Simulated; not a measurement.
**What do other settings change for generalised stacking fault on (110) of a LiCl-LiBr solid solution (56 atoms)?**

The cell holds 56 atoms: 28 Li, 10 Br and 18 Cl. Its edges and angles: a = 7.448 Å, b = 5.266 Å, c = 26.274 Å, α = 90.0°, β = 88.6°, γ = 90.0°. It derives from LiCl and LiBr. Rock-salt LiCl lattice (a = 5.2663 Å, the value set for the mixture), cell with z along [110], 2 x 1 x 7 periods; the third cell vector is tilted by 0.167 of 1/2[1-10] and lengthened by 0.2 Å, so the cell holds one fault; displaced by a Gaussian of 0.01 Å; 10 of 28 Cl sites given to Br at random (lattice constant by Vegard's rule between LiCl and LiBr).

Geometry: as in the input.

Reference run: Kohn-Sham DFT, PBE, PAW (set soft_2), plane waves, cutoff 420 eV, k-mesh 2×3×1, gaussian smearing of 0.05 eV.

| Property | Result |
| --- | --- |
| r.m.s. force component | 0.1221 eV/Å |
| pressure | 0.5021 GPa |
| gap (highest filled to lowest empty level) | 5.463 eV |
| SCF cycles | 6 |
| time | 45 s on 4 threads of Arm Neoverse V2, shared host |

Q: Estimate how much each variant changes the results, and its time and memory.
- support functions high
- functional BLYP
- dispersion D3(BJ)
- k-mesh 3×4×2
- scf.algorithm = "direct_min", scf.eigensolver.kind = "davidson" and total_charge = 1

Differences are against the plane-wave reference (Kohn-Sham DFT, PBE, PAW (set soft_2), plane waves), whose r.m.s. force component is 0.122 eV/Å. Energies are set beside the reference only for runs with its functional, potentials and electron count. Times are for 4 threads of Arm Neoverse V2, shared host. The reference's time includes the DOS and grids, which some other runs skip.

```tsv
run	Δ force, r.m.s. (meV/Å)	share of r.m.s. force (%)	Δ energy (meV/atom)	Δ pressure (GPa)	Δ gap (eV)	cycles	time	host memory (GiB)
reference	-	-	-	-	-	6	45 s	2.9
support functions high	0.039	0.0316	-0.295	-0.0025	-3.0e-4	18	3.4 min	3.3
functional BLYP	7.58	6.21	-	1.51	0.125	7	42 s	2.9
dispersion D3(BJ)	1.49	1.22	-	-2.07	0	6	43 s	2.9
k-mesh 3×4×2	0.195	0.160	-0.674	-0.0206	0.0011	6	2.2 min	4.7
scf.algorithm = "direct_min", scf.eigensolver.kind = "davidson" and total_charge = 1	33.1	27.1	-	-	-	8	3.3 min	4.5
```

Among the changes of functional, dispersion, potentials or spin set against this reference, functional BLYP moves the forces most, by 7.6 meV/Å r.m.s. (6.2 %). Among numerical settings the force difference runs from 0.039 meV/Å (support functions high) to 0.20 meV/Å (k-mesh 3×4×2). At 56 atoms the run with support functions high takes roughly 4.6 times the time of plane waves (whose run also made extra analyses, so the like-for-like ratio is larger), in 18 SCF cycles against 6. Differences between support functions and plane waves include what basis error the plane-wave run still has. The cell is under 6 Å thick along one periodic direction, so every atom has periodic images of itself close by, which move with it.

[Logs are printed without paths, hosts, clocks, repeated set-up lines and the standing remarks that a program may print on its own settings, such as how far it seeks lower states.]

[Hosts, paths, dates, database ids (printed as entryN), source tags and the programs' standing remarks are cut or masked in the printed files.]
